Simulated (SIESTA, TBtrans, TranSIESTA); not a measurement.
# pyrazine between two C chains: electron transport, part 3 of 5

How does pyrazine between two C chains carry current as the voltage rises? The current runs along the third cell vector; the first and last atoms are layers of the leads.

SIESTA 5.4.2, TranSIESTA 5.4.2 and TBtrans 5.4.2; LDA, numerical atomic orbitals (DZP), PseudoDojo norm-conserving files converted to PSML; Green functions with half-infinite leads (the session's first sound run).

So far, transmission at the Fermi level: step 4 (T(E) at 0 V) 0.738. Also open channels of the lead: step 4 2.00.

### Step 5. The open system under bias, bias 0.2 V

This step: LDA, numerical atomic orbitals (DZP), PseudoDojo norm-conserving files converted to PSML; open system by non-equilibrium Green functions (TranSIESTA 5.4.2).

The lower lead's level is set to +0.1 eV and the upper one's to -0.1 eV. The run starts from the density of the voltage before, since a large jump in bias often fails to converge.

DEV.fdf reads:

```
SystemLabel DEV
NumberOfAtoms 26
NumberOfSpecies 3
%block ChemicalSpeciesLabel
  1 6 C
  2 7 N
  3 1 H
%endblock ChemicalSpeciesLabel
LatticeConstant 1.0 Ang
%block LatticeVectors
  10.631471 0.000000 0.000000
  0.000000 9.000000 0.000000
  0.000000 0.000000 24.855650
%endblock LatticeVectors
AtomicCoordinatesFormat Ang
%block AtomicCoordinatesAndAtomicSpecies
  5.315735 4.500000 0.640000 1
  5.315735 4.500000 1.920000 1
  5.315735 4.500000 3.200000 1
  5.315735 4.500000 4.480000 1
  5.315735 4.500000 5.760000 1
  5.315735 4.500000 7.040000 1
  5.315735 4.500000 8.320000 1
  5.315735 4.500000 9.600000 1
  5.315735 4.500000 11.010000 2
  7.381471 4.500003 11.168446 3
  3.250000 4.499996 11.168446 3
  4.173828 4.499999 11.735224 1
  6.457643 4.500002 11.735224 1
  4.173828 4.500002 13.120426 1
  6.457643 4.500000 13.120426 1
  3.250000 4.500005 13.687205 3
  7.381471 4.499998 13.687205 3
  5.315735 4.500001 13.845650 2
  5.315735 4.500000 15.255650 1
  5.315735 4.500000 16.535650 1
  5.315735 4.500000 17.815650 1
  5.315735 4.500000 19.095650 1
  5.315735 4.500000 20.375650 1
  5.315735 4.500000 21.655650 1
  5.315735 4.500000 22.935650 1
  5.315735 4.500000 24.215650 1
%endblock AtomicCoordinatesAndAtomicSpecies
XC.Functional LDA
XC.Authors PW92
PAO.BasisSize DZP
PAO.EnergyShift 0.01 Ry
PAO.SplitNorm 0.15
Mesh.Cutoff 300 Ry
ElectronicTemperature 300 K
Spin non-polarized
MaxSCFIterations 120
SCF.MustConverge true
SCF.DM.Tolerance 0.002
SCF.H.Tolerance 0.03 eV
TS.SCF.DM.Tolerance 0.0001
TS.SCF.H.Tolerance 3.675e-04 Ry
SCF.Mixer.Method Pulay
SCF.Mixer.Weight 0.1
SCF.Mixer.History 4
WriteMullikenPop 1
%block kgrid.MonkhorstPack
  1 0 0 0.0
  0 1 0 0.0
  0 0 7 0.0
%endblock kgrid.MonkhorstPack
%block TS.Elecs
  Left
  Right
%endblock TS.Elecs
%block TS.Elec.Left
  HS ELEC.TSHS
  DM-init bulk
  chemical-potential Left
  semi-inf-direction -A3
  electrode-position 1
  bulk true
  Eta 0.0001 eV
  Out-of-core true
  tbt.Out-of-core false
%endblock TS.Elec.Left
%block TS.Elec.Right
  HS ELEC.TSHS
  DM-init bulk
  chemical-potential Right
  semi-inf-direction +A3
  electrode-position end -1
  bulk true
  Eta 0.0001 eV
  Out-of-core true
  tbt.Out-of-core false
%endblock TS.Elec.Right
%block TS.ChemPots
  Left
  Right
%endblock TS.ChemPots
%block TS.ChemPot.Left
  mu V/2
  contour.eq
    begin
      C-Left
      T-Left
    end
%endblock TS.ChemPot.Left
%block TS.Contour.C-Left
  part circle
  from -40.0 eV + V/2 to -10 kT + V/2
  points 25
  method g-legendre
%endblock TS.Contour.C-Left
%block TS.Contour.T-Left
  part tail
  from prev to inf
  points 10
  method g-fermi
%endblock TS.Contour.T-Left
%block TS.ChemPot.Right
  mu -V/2
  contour.eq
    begin
      C-Right
      T-Right
    end
%endblock TS.ChemPot.Right
%block TS.Contour.C-Right
  part circle
  from -40.0 eV - V/2 to -10 kT - V/2
  points 25
  method g-legendre
%endblock TS.Contour.C-Right
%block TS.Contour.T-Right
  part tail
  from prev to inf
  points 10
  method g-fermi
%endblock TS.Contour.T-Right
TS.Elecs.Neglect.Principal true
TS.Contours.Eq.Pole 2.5 eV
%block TS.Contours.nEq
  neq
%endblock TS.Contours.nEq
%block TS.Contour.nEq.neq
  part line
  from -|V|/2 - 5 kT to |V|/2 + 5 kT
  delta 0.02 eV
  method mid-rule
%endblock TS.Contour.nEq.neq
SaveElectrostaticPotential true
DM.UseSaveDM true
SolutionMethod transiesta
TS.Voltage 0.2 eV
TS.SCF.dQ.Converge false
TS.Contours.nEq.Eta 0.005 eV
```

Run with:

```bash
$ OMP_NUM_THREADS=1 mpirun -n 4 siesta DEV.fdf > main.scf0.2.out
```

Output:

```text
[set-up: chosen lines alone; mixer, timer, moment and ruler lines and repeats of a warning are left out throughout]
                           *  WELCOME TO SIESTA  *
reinit: Reading from file DEV.fdf
reinit: System Label: DEV
# WARNING: This information might be incomplete!
siesta: System type = chain
initatomlists: Number of atoms, orbitals, and projectors:     26   306   196
redata: Spin configuration                          = none
redata: Mesh Cutoff                                 =   300.0000 Ry
redata: Max. number of SCF Iter                     =      120
Total number of electrons:    94.000000
siesta: k-grid: Number of k-points = 4
ts: Voltage                                         =    0.2000 Volts
ts: Electronic temperature                          =  300.000000 K
ts: Solution method                                 =    BTD
ts:           >> Electrodes <<
ts: >> Left
ts:   Semi-infinite direction for electrode         = negative wrt. E3
ts:   Chemical shift                                =    0.100000 eV
ts:   Electronic temperature                        =  300.000000 K
ts:   Bulk H, S in electrode region                 =    T
ts: >> Right
ts:   Semi-infinite direction for electrode         = positive wrt. E3
ts:   Chemical shift                                =   -0.100000 eV
ts:   Electronic temperature                        =  300.000000 K
ts:   Bulk H, S in electrode region                 =    T
ts:            >> Residual contour <<
ts:    Number of poles                              =   16
ts:    Number of poles                              =   16
ts:          >> Equilibrium contour <<
ts:         >> non-Equilibrium contour <<
 Left principal cell is perfect!
 Right principal cell is perfect!
Attempting to read DM, EDM from TSDE file... Succeeded...
                     *  WELCOME TO TRANSIESTA  *
InitMesh: MESH = 120 x 96 x 270 = 3110400
InitMesh: Mesh cutoff (required, used) =   300.000   314.456 Ry
[...]
transiesta: Charge distribution, target =     94.00000
Total charge                  [Q]  :     93.88998
Device                        [D]  :     44.29324
Left                          [E1] :    22.36652
Left                 / device [C1] :     1.61511
Right                         [E2] :    22.36652
Right                / device [C2] :     1.61511
Other                         [O]  :      1.63348
Excess charge                [dQ]  : -1.10017E-01
ts-q:         D        E1        C1        E2        C2         dQ
ts-q:    44.288    22.367     1.636    22.367     1.578 -0.132E+00
[...]
iscf     Eharris(eV)        E_KS(eV)     FreeEng(eV)     dDmax    Ef(eV) dHmax(eV)
ts-scf:    1    -5098.781110    -5099.494576    -5099.494576  0.120890 -4.634089  1.780186
ts-q:    44.328    22.367     1.548    22.367     1.655 -0.102E+00
ts-scf:    2    -5098.944707    -5099.723902    -5099.723902  0.348761 -4.634089  2.864742
ts-q:    44.324    22.367     1.618    22.367     1.623 -0.691E-01
ts-scf:    3    -5101.265723    -5100.700686    -5100.700686  0.224319 -4.634089  0.308655
ts-q:    44.310    22.367     1.616    22.367     1.620 -0.877E-01
ts-scf:    4    -5100.094672    -5100.401622    -5100.401622  0.010250 -4.634089  0.178495
ts-q:    44.287    22.367     1.612    22.367     1.615 -0.119E+00
ts-scf:    5    -5099.363450    -5099.890138    -5099.890138  0.018233 -4.634089  0.066974
ts-q:    44.294    22.367     1.613    22.367     1.617 -0.109E+00
ts-scf:    6    -5100.205074    -5100.045761    -5100.045761  0.005949 -4.634089  0.014279
ts-q:    44.294    22.367     1.613    22.367     1.617 -0.110E+00
ts-scf:    7    -5100.023151    -5100.034601    -5100.034601  0.000479 -4.634089  0.007445
ts-q:    44.293    22.367     1.613    22.367     1.617 -0.110E+00
ts-scf:    8    -5100.024765    -5100.029748    -5100.029748  0.000527 -4.634089  0.004545
ts-q:    44.293    22.367     1.613    22.367     1.617 -0.110E+00
ts-scf:    9    -5100.032112    -5100.030925    -5100.030925  0.000178 -4.634089  0.003055
ts-q:    44.293    22.367     1.613    22.367     1.617 -0.110E+00
ts-scf:   10    -5100.025826    -5100.028404    -5100.028404  0.000293 -4.634089  0.001528
ts-q:    44.293    22.367     1.613    22.367     1.617 -0.110E+00
ts-scf:   11    -5100.034495    -5100.031410    -5100.031410  0.000132 -4.634089  0.001464
ts-q:    44.293    22.367     1.613    22.367     1.617 -0.110E+00
ts-scf:   12    -5100.027827    -5100.029642    -5100.029642  0.000102 -4.634089  0.000910
ts-q:    44.293    22.367     1.613    22.367     1.617 -0.110E+00
ts-scf:   13    -5100.030173    -5100.029904    -5100.029904  0.000012 -4.634089  0.000761
SCF Convergence by DM+H criterion
max |DM_out - DM_in|         :     0.0000121498
max |H_out - H_in|      (eV) :     0.0007608387
     Q(TS) - Q(dev)          :    -0.1100934083
SCF cycle converged after 13 iterations
[...]
siesta: E_KS(eV) =            -3876.3217
[...]
Max    5.359568    constrained
[...]
Max    5.359568    constrained
[...]
transiesta: Charge distribution, target =     94.00000
Total charge                  [Q]  :     93.88991
Device                        [D]  :     44.29338
Left                          [E1] :    22.36652
Left                 / device [C1] :     1.61347
Right                         [E2] :    22.36652
Right                / device [C2] :     1.61653
Other                         [O]  :      1.63348
Excess charge                [dQ]  : -1.10093E-01
[...]
siesta: Final energy (eV):
siesta:  Band Struct. =   -1308.641433
siesta:       Kinetic =    2664.364713
siesta:       Hartree =    6224.313832
siesta:         Edftu =       0.000000
siesta:       Eso     =       0.000000
siesta:    Ext. field =       0.000000
siesta:         Exch. =   -1179.218740
siesta:         Corr. =    -160.401805
siesta:     Bulk bias =       0.000000
siesta:   Exch.-corr. =   -1339.620546
siesta:  Ion-electron =  -14944.160471
siesta:       Ion-ion =    3518.780786
siesta:       Ekinion =       0.000000
siesta: D3 dispersion =       0.000000
siesta:         Total =   -3876.321685
ts:         E-dN  =       0.057156
ts:     Band Stru =    -709.802285
ts:       Kinetic =    1365.513886
ts:      Ion-elec =  -14869.017863
ts:         Total =   -5100.029904
siesta:         Fermi =      -4.634089
siesta: Atomic forces (eV/Ang):
siesta:      1   -0.000000    0.000000   -0.173276
siesta:      2    0.000000   -0.000000    0.002185
siesta:      3   -0.000000   -0.000000   -0.012314
siesta:      4   -0.000000   -0.000000   -0.159240
siesta:      5    0.000000   -0.000000   -0.394881
siesta:      6   -0.000000    0.000000   -0.192303
siesta:      7    0.000000   -0.000000    3.764501
siesta:      8   -0.000000   -0.000000    2.285214
siesta:      9    0.000035    0.000001   -5.241400
siesta:     10    0.844194   -0.000001   -0.394725
siesta:     11   -0.844196    0.000004   -0.394723
siesta:     12   -1.198594    0.000008    2.420150
siesta:     13    1.198563   -0.000011    2.420138
siesta:     14   -1.255034   -0.000008   -2.430013
siesta:     15    1.255000    0.000007   -2.430000
siesta:     16   -0.844210   -0.000004    0.388744
siesta:     17    0.844209    0.000003    0.388746
siesta:     18    0.000035   -0.000002    5.359568
siesta:     19    0.000000    0.000003   -2.404191
siesta:     20    0.000000    0.000001   -3.835657
siesta:     21   -0.000000   -0.000000    0.609075
siesta:     22    0.000000    0.000000    0.394492
siesta:     23   -0.000000    0.000000    0.155203
siesta:     24   -0.000000    0.000000    0.026526
siesta:     25    0.000000    0.000000   -0.015504
siesta:     26   -0.000000    0.000000   -0.196976
siesta: ----------------------------------------
siesta:    Tot    0.000001   -0.000001   -0.060662
[...]
WARNING: BASIS_ENTHALPY and BASIS_HARRIS_ENTHALPY files are deprecated. They will be removed in future releases.
[...]
Mulliken Atomic Populations:
Atom #   charge [q] valence [e]  Species
     1    -0.000000    4.000000  C
     2    -0.000000    4.000000  C
     3    -0.000001    4.000001  C
     4    -0.001191    4.001191  C
     5    -0.011347    4.011347  C
     6     0.022543    3.977457  C
     7    -0.110121    4.110121  C
     8    -0.231780    4.231780  C
     9     0.618671    4.381329  N
    10    -0.186143    1.186143  H
    11    -0.186143    1.186143  H
    12     0.069057    3.930943  C
    13     0.069057    3.930943  C
    14     0.067030    3.932970  C
    15     0.067031    3.932969  C
    16    -0.187273    1.187273  H
    17    -0.187272    1.187272  H
    18     0.619336    4.380664  N
    19    -0.223441    4.223441  C
    20    -0.106393    4.106393  C
    21     0.020358    3.979642  C
    22    -0.010787    4.010787  C
    23    -0.001097    4.001097  C
    24    -0.000001    4.000001  C
    25     0.000000    4.000000  C
    26     0.000000    4.000000  C
--------------------
 Total     0.110093
[...]
dhscf: Vacuum level (max, mean) =    0.012546   -0.432374 eV
[...]
Job completed
Job completed
```

Elapsed: 11 s, on 4 MPI ranks of Arm Neoverse V2, shared host; peak memory 1.1 GiB.

Electrostatic, mean over the points within 1.5 Å of the atoms' projections. Potential energy less that at 0 V, bias 0.2 V against z:

| z (Å) | potential energy less that at 0 V, bias 0.2 V (eV) |
| --- | --- |
| 0.0 | 0.1000 |
| 0.5 | 0.0977 |
| 1.0 | 0.0954 |
| 1.5 | 0.0931 |
| 2.0 | 0.0909 |
| 2.5 | 0.0887 |
| 3.0 | 0.0866 |
| 3.5 | 0.0846 |
| 4.0 | 0.0828 |
| 4.5 | 0.0813 |
| 5.0 | 0.0801 |
| 5.5 | 0.0795 |
| 6.0 | 0.0797 |
| 6.5 | 0.0806 |
| 7.0 | 0.0815 |
| 7.5 | 0.0779 |
| 8.0 | 0.0677 |
| 8.5 | 0.0586 |
| 9.0 | 0.0552 |
| 9.5 | 0.0502 |
| 10.0 | 0.0376 |
| 10.5 | 0.0239 |
| 11.0 | 0.0129 |
| 11.5 | 0.00529 |
| 12.0 | -7.6e-4 |
| 12.5 | -0.00180 |
| 13.0 | -0.00373 |
| 13.5 | -0.0104 |
| 14.0 | -0.0184 |
| 14.5 | -0.0298 |
| 15.0 | -0.0432 |
| 15.5 | -0.0533 |
| 16.0 | -0.0572 |
| 16.5 | -0.0618 |
| 17.0 | -0.0721 |
| 17.5 | -0.0804 |
| 18.0 | -0.0819 |
| 18.5 | -0.0809 |
| 19.0 | -0.0802 |
| 19.5 | -0.0803 |
| 20.0 | -0.0811 |
| 20.5 | -0.0824 |
| 21.0 | -0.0841 |
| 21.5 | -0.0859 |
| 22.0 | -0.0879 |
| 22.5 | -0.0901 |
| 23.0 | -0.0923 |
| 23.5 | -0.0945 |
| 24.0 | -0.0968 |
| 24.5 | -0.0991 |

The open region is not held to a fixed charge; it ends 0.11 electron under neutrality, which is much: levels can be shifted. Over a third of the bias falls in the electrode layers or within 2 Å of them; a longer scattering region was not tried.

### Step 6. Transmission and current under bias, bias 0.2 V

This step: LDA, numerical atomic orbitals (DZP), PseudoDojo norm-conserving files converted to PSML; open system by non-equilibrium Green functions (TBtrans 5.4.2).

The transmission is formed anew from the Hamiltonian under bias, and the current is its integral weighted by the difference of the leads' Fermi functions.

TBT.fdf reads:

```
TS.Voltage 0.2 eV
%block TBT.k
  1 0 0 0.0
  0 1 0 0.0
  0 0 1 0.0
%endblock TBT.k
%block TBT.Contour.line
  from -2.0125 eV to 2.0125 eV
  delta 0.025 eV
  method mid-rule
%endblock TBT.Contour.line
TBT.T.Bulk true
TBT.DOS.Gf true
TBT.T.Eig 3
TBT.Elecs.Eta 0.0001 eV
TBT.DOS.A true
TBT.Current.Orb true
%include DEV.fdf
```

Run with:

```bash
$ OMP_NUM_THREADS=1 mpirun -n 4 tbtrans TBT.fdf > main.tbt0.2.out
```

Output:

```text
[set-up: chosen lines alone; mixer, timer, moment and ruler lines and repeats of a warning are left out throughout]
                           *  WELCOME TO TBtrans  *
reinit: Reading from file TBT.fdf
reinit: System Label: DEV
tbt: Number of transport k-points = 1
tbt: Electronic temperature (reference)             =  300.0000 K
tbt: Voltage                                        =    0.2000 Volts
tbt:           >> Electrodes <<
tbt: >> Left
tbt:   Chemical shift                               =    0.100000 eV
tbt:   Electronic temperature                       =  300.000000 K
tbt:   Electrode self-energy imaginary Eta          =  0.1000E-03 eV
tbt: >> Right
tbt:   Chemical shift                               =   -0.100000 eV
tbt:   Electronic temperature                       =  300.000000 K
tbt:   Electrode self-energy imaginary Eta          =  0.1000E-03 eV
ts:              >> TBtrans contour <<
 Left principal cell is perfect!
 Right principal cell is perfect!
Region (14): [A]-device
  [ 7 -- 20 ]
  [ 1 -- 6 ]
  [ 7 -- 13 ]
  [ 21 -- 26 ]
  [ 14 -- 20 ]
Region (2): [TRI] device region
tbt: [memory] sum of electrode and sparse: 1.974 MB
tbt: Estimated file size of DEV.TBT.nc: 13.012 MB
[...]
Currents (ensure entire Fermi function window):
Left -> Right, V [V] / I [A]: 0.200000     V / 0.570914E-05 A
Left -> Right, V [V] / P [W]: 0.200000     V / -.589516E-06 W
```

Wall time 2.8 s (4 MPI ranks); peak memory 0.19 GiB.

Numbers from this step:

```yaml
transmission_at_the_fermi_level: 0.7366
current: 1.14e-5 A, both spins
```

One spin; bias 0.2 V. Table of transmission by energy, zero at the mean Fermi level:

| energy (eV) | transmission |
| --- | --- |
| -2.000 | 0.618 |
| -1.900 | 0.660 |
| -1.800 | 0.704 |
| -1.700 | 0.749 |
| -1.600 | 0.795 |
| -1.500 | 0.840 |
| -1.400 | 0.883 |
| -1.300 | 0.921 |
| -1.200 | 0.955 |
| -1.100 | 0.981 |
| -1.000 | 0.998 |
| -0.900 | 1.01 |
| -0.875 | 1.01 |
| -0.800 | 1.00 |
| -0.700 | 0.991 |
| -0.600 | 0.970 |
| -0.500 | 0.941 |
| -0.400 | 0.906 |
| -0.300 | 0.867 |
| -0.200 | 0.824 |
| -0.100 | 0.781 |
| 0.000 | 0.737 |
| 0.100 | 0.694 |
| 0.200 | 0.652 |
| 0.300 | 0.613 |
| 0.400 | 0.576 |
| 0.500 | 0.541 |
| 0.600 | 0.509 |
| 0.700 | 0.480 |
| 0.800 | 0.453 |
| 0.900 | 0.428 |
| 1.000 | 0.406 |
| 1.100 | 0.385 |
| 1.200 | 0.367 |
| 1.300 | 0.351 |
| 1.400 | 0.336 |
| 1.500 | 0.323 |
| 1.600 | 0.311 |
| 1.700 | 0.300 |
| 1.800 | 0.291 |
| 1.900 | 0.284 |
| 2.000 | 0.277 |

The current is 11.4 μA for both spins, so I/V is 0.737 G0. TBtrans prints one spin, half of that. By hand: Landauer's sum over the window from -0.1 to 0.1 eV: T at five even points is 0.781, 0.759, 0.737, 0.715, 0.694, Simpson's rule gives a mean of 0.737, and I ≈ 77.48 µS × 0.737 × 0.2 V = 11.4 μA, with sharp Fermi edges.

### Step 7. The open system under bias, bias 0.4 V

This step: LDA, numerical atomic orbitals (DZP), PseudoDojo norm-conserving files converted to PSML; open system by non-equilibrium Green functions (TranSIESTA 5.4.2).

The bias moves on to 0.4 V from the last converged density.

Changes to DEV.fdf since step 5:

```diff
@@ -150,3 +150,3 @@
 SolutionMethod transiesta
-TS.Voltage 0.2 eV
+TS.Voltage 0.4 eV
 TS.SCF.dQ.Converge false
```

Run with:

```bash
$ OMP_NUM_THREADS=1 mpirun -n 4 siesta DEV.fdf > main.scf0.4.out
```

Output:

```text
[...]
initatomlists: Number of atoms, orbitals, and projectors:     26   306   196
siesta: k-grid: Number of k-points = 4
ts: Voltage                                         =    0.4000 Volts
Attempting to read DM, EDM from TSDE file... Succeeded...
InitMesh: MESH = 120 x 96 x 270 = 3110400
[...]
iscf     Eharris(eV)        E_KS(eV)     FreeEng(eV)     dDmax    Ef(eV) dHmax(eV)
[...]
ts-scf:    9    -5100.015929    -5100.016170    -5100.016170  0.000186 -4.634089  0.002187
ts-q:    44.294    22.367     1.612    22.367     1.618 -0.111E+00
[...]
ts-q:    44.294    22.367     1.612    22.367     1.618 -0.110E+00
ts-scf:   12    -5100.015660    -5100.016647    -5100.016647  0.000042 -4.634089  0.000776
[...]
SCF Convergence by DM+H criterion
max |DM_out - DM_in|         :     0.0000418525
max |H_out - H_in|      (eV) :     0.0007758573
     Q(TS) - Q(dev)          :    -0.1104840689
SCF cycle converged after 12 iterations
Total charge                  [Q]  :     93.88952
Excess charge                [dQ]  : -1.10484E-01
siesta:         Total =   -3876.308428
siesta:         Fermi =      -4.634089
dhscf: Vacuum level (max, mean) =    0.112551   -0.433165 eV
Job completed
```

It took 11 s on 4 MPI ranks; peak memory 1 GiB.

Electrostatic, mean over the points within 1.5 Å of the atoms' projections. The potential energy less that at 0 V, bias 0.4 V by z:

| z (Å) | potential energy less that at 0 V, bias 0.4 V (eV) |
| --- | --- |
| 0 | 0.200 |
| 1 | 0.191 |
| 2 | 0.182 |
| 3 | 0.173 |
| 4 | 0.165 |
| 5 | 0.160 |
| 6 | 0.159 |
| 7 | 0.162 |
| 8 | 0.134 |
| 9 | 0.109 |
| 10 | 0.0736 |
| 11 | 0.0233 |
| 12 | -0.00468 |
| 13 | -0.0107 |
| 14 | -0.0394 |
| 15 | -0.0878 |
| 16 | -0.115 |
| 17 | -0.145 |
| 18 | -0.164 |
| 19 | -0.161 |
| 20 | -0.163 |
| 21 | -0.168 |
| 22 | -0.176 |
| 23 | -0.185 |
| 24 | -0.194 |

The open region is not held to a fixed charge; it ends 0.11 electron under neutrality, which is much: levels can be shifted. Over a third of the bias falls in the electrode layers or within 2 Å of them; a longer scattering region was not tried.

[end of part 3 of 5]

[Logs are printed without paths, hosts, clocks, repeated set-up lines and the standing remarks that a program may print on its own settings, such as how far it seeks lower states.]

[Hosts, paths, dates, database ids (printed as entryN), source tags and the programs' standing remarks are cut or masked in the printed files.]

[The hand estimate by Mott's formula is printed only where it lies within 25 % of the full integral.]
